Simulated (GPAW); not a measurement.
## Mg/Mo(100): dipole along the normal against field, fitted and tested on a withheld row

System: Mg/Mo(100), 5 Mo and 1 Mg in the cell. Cell as run: a = 3.150, b = 3.150, c = 24.453 Å, angles 90.0, 90.0, 90.0°, 6 atoms. From the study “Screening of a field by Mg/Mo(100)”.

Method: GPAW, PAW setups; slab in vacuum, relaxation; induced dipole against applied field (GPAW 26.7.0). Settings shared by all rows: cutoff 400 eV. The in-plane lattice was kept as typed, which isn't the functional's own and leaves some strain; spin-orbit coupling and temperature are left out.

Results; the value marked ? is withheld:

```tsv
field (V/Å)	dipole along the normal (e·Å)
-0.2	-0.0821
-0.1	-0.0158
-0.05	?
0	0.0506
0.05	0.0836
0.1	0.1167
0.2	0.1830
0.3	0.2493
```

**Question.** What dipole along the normal should the row at field = -0.05 V/Å hold? Fit a suitable law to the other rows.

**Law.** In a weak field the induced dipole is proportional to the field, so the points should lie on a straight line whose intercept is the permanent dipole. In symbols, p = c0 + c1 F, with dipole along the normal in e·Å.

**Fit.** Least squares on 7 rows: the means are 0.05 for F and 0.0836143 for the value; the sums about the means are Sxx = 0.175 and Sxy = 0.115975. So c1 = Sxy/Sxx = 0.662714 and c0 = 0.0836143 − c1 × 0.05 = 0.050479.

```tsv
field (V/Å)	computed	fit	computed − fit
-0.2	-0.0821	-0.08206	-0.00004
-0.1	-0.0158	-0.01579	-0.00001
0	0.0506	0.05048	0.00012
0.05	0.0836	0.08361	-0.00001
0.1	0.1167	0.11675	-0.00005
0.2	0.1830	0.18302	-0.00002
0.3	0.2493	0.24929	0.00001
```

The slope, 0.663 e Å²/V, is the response of the cell; times 14.40 eV Å it is a polarisability volume α of 9.54 Å³. Over the cell's area of 9.922 Å², 4πα/A = 12.1 Å, which in a slab model is d (1 − 1/ε).

**Prediction.** At field = -0.05 V/Å the law predicts 0.01734 e·Å. The computed value is 0.0173 e·Å, within one unit of its last digit of the prediction. The row lies between fitted rows, so this is an interpolation. The miss is of the size of the rounding of the printed values.

Measured cost of this study's runs, whether or not they are used above (GPAW, whole script, PBE, MgMo5, 6 atoms, k-mesh 10×10, cutoff 400 eV): 8 runs, 3.6 to 9.1 min each, on 1 thread of Arm Neoverse V2, shared host.

[Logs are printed without paths, hosts, clocks, repeated set-up lines and the standing remarks that a program may print on its own settings, such as how far it seeks lower states.]

[Hosts, paths, dates, database ids (printed as entryN), source tags and the programs' standing remarks are cut or masked in the printed files.]
